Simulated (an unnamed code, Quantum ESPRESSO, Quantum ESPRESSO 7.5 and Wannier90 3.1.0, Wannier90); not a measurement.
**straight chain of alternating Pt and H, spacing 1.45 Å: Wannier functions and conductance**

How many channels does the wire offer, and does a small Wannier basis get them right? The wire: straight chain of alternating Pt and H, spacing 1.45 Å.

Calculated with Quantum ESPRESSO 7.5 and Wannier90 3.1.0; plane-wave DFT, PBE, GBRV ultrasoft pseudopotentials (cross-check by the unnamed code with PAW datasets).

### Step 1. Set-up

The cell holds 2 atoms: 1 Pt and 1 H. Its edges and angles: a = 8.000 Å, b = 8.000 Å, c = 2.906 Å, α = 90.0°, β = 90.0°, γ = 90.0°. Vacuum lies along a and b. The structure's axis is c.

### Step 2. Self-consistent run

File scf.in:

```
&control
  prefix = 'scf'
  outdir = './out'
  pseudo_dir = './pseudo'
  calculation = 'scf'
  tprnfor = .true.
/
&system
  ibrav = 0
  nat = 2
  ntyp = 2
  ecutwfc = 34
  ecutrho = 170
  occupations = 'smearing'
  smearing = 'mv'
  degauss = 0.005
/
&electrons
  conv_thr = 1e-07
  mixing_beta = 0.4
  electron_maxstep = 120
  mixing_mode = 'local-TF'
/
ATOMIC_SPECIES
  Pt  195.0840  pt_pbe_v1.4.uspp.F.UPF
  H   1.0080  h_pbe_v1.4.uspp.F.UPF
CELL_PARAMETERS angstrom
  8.00000000000000 0.00000000000000 0.00000000000000
  0.00000000000000 8.00000000000000 0.00000000000000
  0.00000000000000 0.00000000000000 2.90560000000000
ATOMIC_POSITIONS crystal
  Pt  0.000000000000 0.000000000000 0.000000000000
  H   0.000000000000 0.000000000000 0.500000000000
K_POINTS automatic
  1 1 24 0 0 0
```

Run with:

```bash
$ OMP_NUM_THREADS=1 mpirun -n 4 pw.x -nk 2 -in scf.in > scf.out
```

The program printed:

```text
Program PWSCF v.7.5 starts
[citation notice left out]

     Parallel version (MPI & OpenMP), running on       4 processor cores
     Number of MPI processes:                 4
     Threads/MPI process:                     1

     MPI processes distributed on     1 nodes
[...]
Current dimensions of program PWSCF are:
     Max number of different atomic species (ntypx) = 10
     Max number of k-points (npk) =  40000
     Max angular momentum in pseudopotentials (lmaxx) =  4
     Message from routine setup:
     using ibrav=0 with symmetry is DISCOURAGED, use correct ibrav instead

     K-points division:     npool     =       2
     R & G space division:  proc/nbgrp/npool/nimage =       2
     Subspace diagonalization in iterative solution of the eigenvalue problem:
     a serial algorithm will be used

     Parallelization info
     --------------------
     sticks:   dense  smooth     PW     G-vecs:    dense   smooth      PW
     Min        1546    1234    374                23521    16808    2795
     Max        1547    1235    375                23522    16809    2796
     Sum        3093    2469    749                47043    33617    5591

     Using Slab Decomposition

     bravais-lattice index     =            0
     lattice parameter (alat)  =      15.1178  a.u.
     unit-cell volume          =    1254.9095 (a.u.)^3
     number of atoms/cell      =            2
     number of atomic types    =            2
     number of electrons       =        17.00
     number of Kohn-Sham states=           13
     kinetic-energy cutoff     =      34.0000  Ry
     charge density cutoff     =     170.0000  Ry
     scf convergence threshold =      1.0E-07
     mixing beta               =       0.4000
     number of iterations used =            8  local-TF  mixing
     Exchange-correlation=  SLA  PW   PBX  PBC
                           (   1   4   3   4   0   0   0)

     celldm(1)=  15.117809  celldm(2)=   0.000000  celldm(3)=   0.000000
     celldm(4)=   0.000000  celldm(5)=   0.000000  celldm(6)=   0.000000

     crystal axes: (cart. coord. in units of alat)
               a(1) = (   1.000000   0.000000   0.000000 )
               a(2) = (   0.000000   1.000000   0.000000 )
               a(3) = (   0.000000   0.000000   0.363200 )

     reciprocal axes: (cart. coord. in units 2 pi/alat)
               b(1) = (  1.000000  0.000000  0.000000 )
               b(2) = (  0.000000  1.000000  0.000000 )
               b(3) = (  0.000000  0.000000  2.753304 )

     PseudoPot. # 1 for Pt read from file:
     ./pseudo/pt_pbe_v1.4.uspp.F.UPF
     Pseudo is Ultrasoft + core correction, Zval = 16.0
     Generated by new atomic code, or converted to UPF format
     Using radial grid of  985 points,  6 beta functions with:
                l(1) =   0
                l(2) =   0
                l(3) =   1
                l(4) =   1
                l(5) =   2
                l(6) =   2
     Q(r) pseudized with  8 coefficients,  rinner =    1.300   1.300   1.300
                                                       1.300   1.300

     PseudoPot. # 2 for H  read from file:
     ./pseudo/h_pbe_v1.4.uspp.F.UPF
     Pseudo is Ultrasoft, Zval =  1.0
     Generated by new atomic code, or converted to UPF format
     Using radial grid of  615 points,  2 beta functions with:
                l(1) =   0
                l(2) =   0
     Q(r) pseudized with  8 coefficients,  rinner =    0.700

     atomic species   valence    mass     pseudopotential
     Pt               16.00   195.08400     Pt( 1.00)
     H                 1.00     1.00800     H ( 1.00)

     16 Sym. Ops., with inversion, found

   Cartesian axes

     site n.     atom                  positions (alat units)
         1        Pt     tau(   1) = (   0.0000000   0.0000000   0.0000000  )
         2        H      tau(   2) = (   0.0000000   0.0000000   0.1816000  )

     number of k points=    13  Marzari-Vanderbilt smearing, width (Ry)=  0.0050
                       cart. coord. in units 2pi/alat
        k(    1) = (   0.0000000   0.0000000   0.0000000), wk =   0.0833333
        k(    2) = (   0.0000000   0.0000000   0.1147210), wk =   0.1666667
        k(    3) = (   0.0000000   0.0000000   0.2294420), wk =   0.1666667
        k(    4) = (   0.0000000   0.0000000   0.3441630), wk =   0.1666667
        k(    5) = (   0.0000000   0.0000000   0.4588840), wk =   0.1666667
        k(    6) = (   0.0000000   0.0000000   0.5736050), wk =   0.1666667
        k(    7) = (   0.0000000   0.0000000   0.6883260), wk =   0.1666667
        k(    8) = (   0.0000000   0.0000000   0.8030470), wk =   0.1666667
        k(    9) = (   0.0000000   0.0000000   0.9177680), wk =   0.1666667
        k(   10) = (   0.0000000   0.0000000   1.0324890), wk =   0.1666667
[...]
k(   13) = (   0.0000000   0.0000000  -1.3766520), wk =   0.0833333

     Dense  grid:    47043 G-vectors     FFT dimensions: (  64,  64,  24)

     Smooth grid:    33617 G-vectors     FFT dimensions: (  60,  60,  24)

     Estimated max dynamical RAM per process >      53.63 MB

     Estimated total dynamical RAM >     203.04 MB

     Initial potential from superposition of free atoms

     starting charge      16.5000, renormalised to      17.0000

     negative rho (up, down):  1.990E-01 0.000E+00
     Starting wfcs are   13 randomized atomic wfcs

     total cpu time spent up to now is        0.9 secs

     per-process dynamical memory:    23.3 Mb

     Self-consistent Calculation

     iteration #  1     ecut=    34.00 Ry     beta= 0.40
     Davidson diagonalization with overlap
     ethr =  1.00E-02,  avg # of iterations =  5.9

     negative rho (up, down):  2.173E-01 0.000E+00

     total cpu time spent up to now is        1.3 secs

     total energy              =    -211.62787394 Ry
     estimated scf accuracy    <       1.72986034 Ry

     iteration #  2     ecut=    34.00 Ry     beta= 0.40
[...]
negative rho (up, down):  2.391E-01 0.000E+00

[...]
total energy              =    -211.47292014 Ry
     estimated scf accuracy    <       0.50630838 Ry

     iteration #  3     ecut=    34.00 Ry     beta= 0.40
[...]
negative rho (up, down):  2.345E-01 0.000E+00

[...]
total energy              =    -211.57075555 Ry
     estimated scf accuracy    <       0.02387517 Ry

     iteration #  4     ecut=    34.00 Ry     beta= 0.40
[...]
negative rho (up, down):  2.199E-01 0.000E+00

[...]
total energy              =    -211.56605449 Ry
     estimated scf accuracy    <       0.01002789 Ry

     iteration #  5     ecut=    34.00 Ry     beta= 0.40
[...]
negative rho (up, down):  2.221E-01 0.000E+00

[...]
total energy              =    -211.56805550 Ry
     estimated scf accuracy    <       0.00447800 Ry

     iteration #  6     ecut=    34.00 Ry     beta= 0.40
[...]
negative rho (up, down):  1.980E-01 0.000E+00

[...]
total energy              =    -211.56415082 Ry
     estimated scf accuracy    <       0.00596729 Ry

     iteration #  7     ecut=    34.00 Ry     beta= 0.40
[...]
negative rho (up, down):  1.902E-01 0.000E+00

[...]
total energy              =    -211.56567416 Ry
     estimated scf accuracy    <       0.00478608 Ry

     iteration #  8     ecut=    34.00 Ry     beta= 0.40
[...]
negative rho (up, down):  1.841E-01 0.000E+00

[...]
total energy              =    -211.56550273 Ry
     estimated scf accuracy    <       0.00095361 Ry

     iteration #  9     ecut=    34.00 Ry     beta= 0.40
[...]
negative rho (up, down):  1.825E-01 0.000E+00

[...]
total energy              =    -211.56558487 Ry
     estimated scf accuracy    <       0.00002077 Ry

     iteration # 10     ecut=    34.00 Ry     beta= 0.40
[...]
negative rho (up, down):  1.825E-01 0.000E+00

[...]
total energy              =    -211.56559069 Ry
     estimated scf accuracy    <       0.00001894 Ry

     iteration # 11     ecut=    34.00 Ry     beta= 0.40
[...]
negative rho (up, down):  1.825E-01 0.000E+00

[...]
total energy              =    -211.56559252 Ry
     estimated scf accuracy    <       0.00000068 Ry

     iteration # 12     ecut=    34.00 Ry     beta= 0.40
[...]
negative rho (up, down):  1.825E-01 0.000E+00

[...]
total energy              =    -211.56559259 Ry
     estimated scf accuracy    <       0.00000032 Ry

     iteration # 13     ecut=    34.00 Ry     beta= 0.40
[...]
negative rho (up, down):  1.825E-01 0.000E+00

[...]
End of self-consistent calculation

          k = 0.0000 0.0000 0.0000 (  4167 PWs)   bands (ev):

   -55.3754 -54.5078 -54.5078 -13.5405  -4.6416  -4.5166  -4.5142  -4.1095
    -4.1095   0.1898   0.1898   1.7842   3.1111

          k = 0.0000 0.0000 0.1147 (  4179 PWs)   bands (ev):

   -55.3797 -54.5075 -54.5075 -13.4725  -4.6270  -4.5108  -4.5085  -4.1615
    -4.1615   0.2526   0.2526   1.8117   3.1404

          k = 0.0000 0.0000 0.2294 (  4147 PWs)   bands (ev):

   -55.3923 -54.5068 -54.5068 -13.2695  -4.5837  -4.4938  -4.4916  -4.3069
    -4.3069   0.4316   0.4316   1.8942   3.2284

          k = 0.0000 0.0000 0.3442 (  4182 PWs)   bands (ev):

   -55.4125 -54.5056 -54.5056 -12.9337  -4.5198  -4.5198  -4.5143  -4.4666
    -4.4645   0.7054   0.7054   2.0309   3.3752

          k = 0.0000 0.0000 0.4589 (  4194 PWs)   bands (ev):

   -55.4386 -54.5041 -54.5041 -12.4691  -4.7713  -4.7713  -4.4308  -4.4290
    -4.4231   1.0515   1.0515   2.2203   3.5807

          k = 0.0000 0.0000 0.5736 (  4190 PWs)   bands (ev):

   -55.4689 -54.5023 -54.5023 -11.8817  -5.0361  -5.0361  -4.3888  -4.3872
    -4.3168   1.4527   1.4527   2.4593   3.8453

[...]
the Fermi energy is    -4.1416 ev

!    total energy              =    -211.56559265 Ry
     estimated scf accuracy    <       0.00000001 Ry
     smearing contrib. (-TS)   =      -0.00016539 Ry
     internal energy E=F+TS    =    -211.56542726 Ry

     The total energy is F=E-TS. E is the sum of the following terms:
     one-electron contribution =    -253.66461105 Ry
     hartree contribution      =     127.06617695 Ry
     xc contribution           =     -57.58035469 Ry
     ewald contribution        =     -27.38663846 Ry

     convergence has been achieved in  13 iterations

     negative rho (up, down):  1.825E-01 0.000E+00

     Forces acting on atoms (cartesian axes, Ry/au):

     atom    1 type  1   force =     0.00000000    0.00000000    0.00000000
     atom    2 type  2   force =     0.00000000    0.00000000    0.00000000

     Total force =     0.000000     Total SCF correction =     0.000000

[...]
=------------------------------------------------------------------------------=
   JOB DONE.
=------------------------------------------------------------------------------=
```

Wall time 6.4 s (4 MPI ranks of Intel Xeon Platinum 8488C (Sapphire Rapids), shared host); peak memory 0.39 GiB.

Numbers from this step:

| Property | Result |
| --- | --- |
| free energy | -2878.4965 eV |
| Fermi energy | -4.142 eV |

The program's own clock; routines nest. Time by routine:

| routine | wall time (s) | calls |
| --- | --- | --- |
| PWSCF | 5.68 | 1 |
| electrons | 4.71 | 1 |
| c_bands | 2.26 | 13 |
| cegterg | 1.97 | 91 |
| fftw | 1.74 | 6875 |
| h_psi | 1.7 | 333 |
| vloc_psi | 1.59 | 333 |
| mix_rho | 1.03 | 13 |
| sum_band | 0.85 | 13 |
| ffts | 0.79 | 1447 |
| init_run | 0.76 | 1 |
| newd | 0.42 | 14 |
| fft | 0.33 | 191 |
| potinit | 0.31 | 1 |

The run needed 13 iterations to bring the estimated error under 1e-07 Ry.

### Step 3. Full uniform mesh without symmetry

Wannier90 needs the states on a whole uniform mesh, listed point by point, without symmetry.

File nscf.in:

```
&control
  prefix = 'nscf'
  outdir = './out'
  pseudo_dir = './pseudo'
  calculation = 'nscf'
/
&system
  ibrav = 0
  nat = 2
  ntyp = 2
  ecutwfc = 34
  ecutrho = 170
  occupations = 'smearing'
  smearing = 'mv'
  degauss = 0.005
  nosym = .true.
  noinv = .true.
  nbnd = 38
/
&electrons
  conv_thr = 1e-08
  mixing_beta = 0.4
  electron_maxstep = 120
  mixing_mode = 'local-TF'
  diago_full_acc = .true.
/
ATOMIC_SPECIES
  Pt  195.0840  pt_pbe_v1.4.uspp.F.UPF
  H   1.0080  h_pbe_v1.4.uspp.F.UPF
CELL_PARAMETERS angstrom
  8.00000000000000 0.00000000000000 0.00000000000000
  0.00000000000000 8.00000000000000 0.00000000000000
  0.00000000000000 0.00000000000000 2.90560000000000
ATOMIC_POSITIONS crystal
  Pt  0.000000000000 0.000000000000 0.000000000000
  H   0.000000000000 0.000000000000 0.500000000000
K_POINTS crystal
12
  0.0000000000 0.0000000000 0.0000000000 0.0833333333
  0.0000000000 0.0000000000 0.0833333333 0.0833333333
  0.0000000000 0.0000000000 0.1666666667 0.0833333333
  0.0000000000 0.0000000000 0.2500000000 0.0833333333
  0.0000000000 0.0000000000 0.3333333333 0.0833333333
  0.0000000000 0.0000000000 0.4166666667 0.0833333333
  0.0000000000 0.0000000000 0.5000000000 0.0833333333
  0.0000000000 0.0000000000 0.5833333333 0.0833333333
  0.0000000000 0.0000000000 0.6666666667 0.0833333333
  0.0000000000 0.0000000000 0.7500000000 0.0833333333
  0.0000000000 0.0000000000 0.8333333333 0.0833333333
  0.0000000000 0.0000000000 0.9166666667 0.0833333333
```

Run with:

```bash
$ cp -r out/scf.save out/nscf.save
$ cp out/scf.xml out/nscf.xml
$ OMP_NUM_THREADS=1 mpirun -n 4 pw.x -nk 1 -in nscf.in > nscf.out
```

The program printed:

```text
[banner, memory and clock lines left out]
Program PWSCF v.7.5 starts
[citation notice left out]

[...]
bravais-lattice index     =            0
     lattice parameter (alat)  =      15.1178  a.u.
     unit-cell volume          =    1254.9095 (a.u.)^3
     number of atoms/cell      =            2
     number of atomic types    =            2
     number of electrons       =        17.00
     number of Kohn-Sham states=           38
     kinetic-energy cutoff     =      34.0000  Ry
     charge density cutoff     =     170.0000  Ry
     Exchange-correlation=  SLA  PW   PBX  PBC
                           (   1   4   3   4   0   0   0)

[...]
PseudoPot. # 1 for Pt read from file:
     ./pseudo/pt_pbe_v1.4.uspp.F.UPF
     Pseudo is Ultrasoft + core correction, Zval = 16.0
     Generated by new atomic code, or converted to UPF format
     Using radial grid of  985 points,  6 beta functions with:
                l(1) =   0
                l(2) =   0
                l(3) =   1
                l(4) =   1
                l(5) =   2
                l(6) =   2
     Q(r) pseudized with  8 coefficients,  rinner =    1.300   1.300   1.300
                                                       1.300   1.300

     PseudoPot. # 2 for H  read from file:
     ./pseudo/h_pbe_v1.4.uspp.F.UPF
     Pseudo is Ultrasoft, Zval =  1.0
     Generated by new atomic code, or converted to UPF format
     Using radial grid of  615 points,  2 beta functions with:
                l(1) =   0
                l(2) =   0
     Q(r) pseudized with  8 coefficients,  rinner =    0.700

     atomic species   valence    mass     pseudopotential
     Pt               16.00   195.08400     Pt( 1.00)
     H                 1.00     1.00800     H ( 1.00)

     No symmetry found

[...]
number of k points=    12  Marzari-Vanderbilt smearing, width (Ry)=  0.0050
[...]
Dense  grid:    47043 G-vectors     FFT dimensions: (  64,  64,  24)

     Smooth grid:    33617 G-vectors     FFT dimensions: (  60,  60,  24)

     The potential is recalculated from file :
     ./out/nscf.save/charge-density

     negative rho (up, down):  1.825E-01 0.000E+00
     Starting wfcs are   13 randomized atomic wfcs +   25 random wfcs

     Band Structure Calculation
     Davidson diagonalization with overlap
     c_bands:  1 eigenvalues not converged

     ethr =  5.88E-11,  avg # of iterations = 50.6

     End of band structure calculation

          k = 0.0000 0.0000 0.0000 (  4167 PWs)   bands (ev):

   -55.3766 -54.5084 -54.5084 -13.5411  -4.6419  -4.5169  -4.5145  -4.1102
    -4.1102   0.1898   0.1898   1.7840   3.1109   4.6572   4.6572   5.0208
     5.1226   7.9388   7.9388   8.8790   9.6077  10.8906  10.8906  11.7494
    11.9675  12.1060  12.1931  12.1931  12.6050  13.5534  15.7155  15.7155
    17.3215  18.1107  18.3554  18.3554  19.1609  19.6709

          k = 0.0000 0.0000 0.2294 (  4147 PWs)   bands (ev):

   -55.3936 -54.5074 -54.5074 -13.2701  -4.5840  -4.4941  -4.4918  -4.3076
    -4.3076   0.4315   0.4315   1.8941   3.2282   4.7981   4.7981   5.1304
     5.2319   8.1106   8.1106   8.9291   9.6995  11.0317  11.0317  11.8059
    11.9421  12.0517  12.2296  12.3206  12.3206  12.7181  15.1739  15.1739
    16.6464  17.6305  17.9372  17.9838  17.9838  18.6866

[...]
the Fermi energy is    -4.1446 ev
     (compare with:    -4.1416 eV, computed in scf)

[...]
```

Run time: 8.4 s. Hardware: 4 MPI ranks; peak memory 0.24 GiB; 32 s of CPU time.

This step gave:

```
Fermi energy : -4.145 eV
```

The program's own clock; routines nest. Time by routine:

| routine | wall time (s) | calls |
| --- | --- | --- |
| PWSCF | 7.58 | 1 |
| electrons | 6.77 | 1 |
| c_bands | 6.77 | 1 |
| cegterg | 6.56 | 33 |
| h_psi | 4.18 | 652 |
| vloc_psi | 3.98 | 652 |
| fftw | 3.68 | 23344 |
| cdiaghg | 0.82 | 619 |
| init_run | 0.63 | 1 |
| potinit | 0.3 | 1 |
| hinit0 | 0.28 | 1 |
| ffts | 0.28 | 1 |
| interpolate | 0.28 | 1 |
| fft | 0.24 | 13 |

### Step 4. Neighbour list from wannier90 -pp, with dis_win_max − E_F = 9.0

A first try, with customary settings: the .win file sets projections and windows, and states in the frozen window are kept exactly.

File wan_try.win:

```
num_wann = 10
num_bands = 38
num_iter = 200
num_print_cycles = 20
conv_tol = 1e-8
conv_window = 5
guiding_centres = true
dis_num_iter = 1500
dis_conv_tol = 1e-8
dis_win_min = -15.1416
dis_win_max = 4.8584
dis_froz_max = -2.6416
search_shells = 120
fermi_energy = -4.1416

transport = true
transport_mode = bulk
one_dim_axis = z
dist_cutoff = 17.33
dist_cutoff_mode = one_dim
tran_win_min = -4.0
tran_win_max = 2.0
tran_energy_step = 0.02

bands_plot = true
bands_num_points = 96
begin kpoint_path
G 0.0 0.0 0.0 Z 0.0 0.0 0.5
end kpoint_path

begin projections
Pt:s;p;d
H:s
end projections

begin unit_cell_cart
ang
  8.0000000000 0.0000000000 0.0000000000
  0.0000000000 8.0000000000 0.0000000000
  0.0000000000 0.0000000000 2.9056000000
end unit_cell_cart

begin atoms_frac
  Pt 0.0000000000 0.0000000000 0.0000000000
  H  0.0000000000 0.0000000000 0.5000000000
end atoms_frac

mp_grid = 1 1 12
begin kpoints
  0.0 0.0 0.0000000000
  0.0 0.0 0.0833333333
  0.0 0.0 0.1666666667
  0.0 0.0 0.2500000000
  0.0 0.0 0.3333333333
  0.0 0.0 0.4166666667
  0.0 0.0 0.5000000000
  0.0 0.0 0.5833333333
  0.0 0.0 0.6666666667
  0.0 0.0 0.7500000000
  0.0 0.0 0.8333333333
  0.0 0.0 0.9166666667
end kpoints
```

Run with:

```bash
$ OMP_NUM_THREADS=1 wannier90.x -pp wan_try > wan_try.pp.log
```

### Step 5. Overlaps and projections

The follow-up step for that run.

File wan_try.p2w.in:

```
&inputpp
  prefix = 'nscf'
  outdir = './out'
  seedname = 'wan_try'
  write_mmn = .true.
  write_amn = .true.
  write_unk = .false.
/
```

Run with:

```bash
$ OMP_NUM_THREADS=1 mpirun -n 4 pw2wannier90.x -in wan_try.p2w.in > wan_try.p2w.out
```

Elapsed: 3.2 s, on 4 MPI ranks; peak memory 0.22 GiB.

(Continued in part 2 of 6.)

[Logs are printed without paths, hosts, clocks, repeated set-up lines and the standing remarks that a program may print on its own settings, such as how far it seeks lower states.]

[Hosts, paths, dates, database ids (printed as entryN), source tags and the programs' standing remarks are cut or masked in the printed files.]

[Maps of the electrostatic potential energy from the unnamed code leave out the sawtooth potential of an applied field or a dipole correction, so their vacuum need not be flat; planar profiles and work functions include it.]
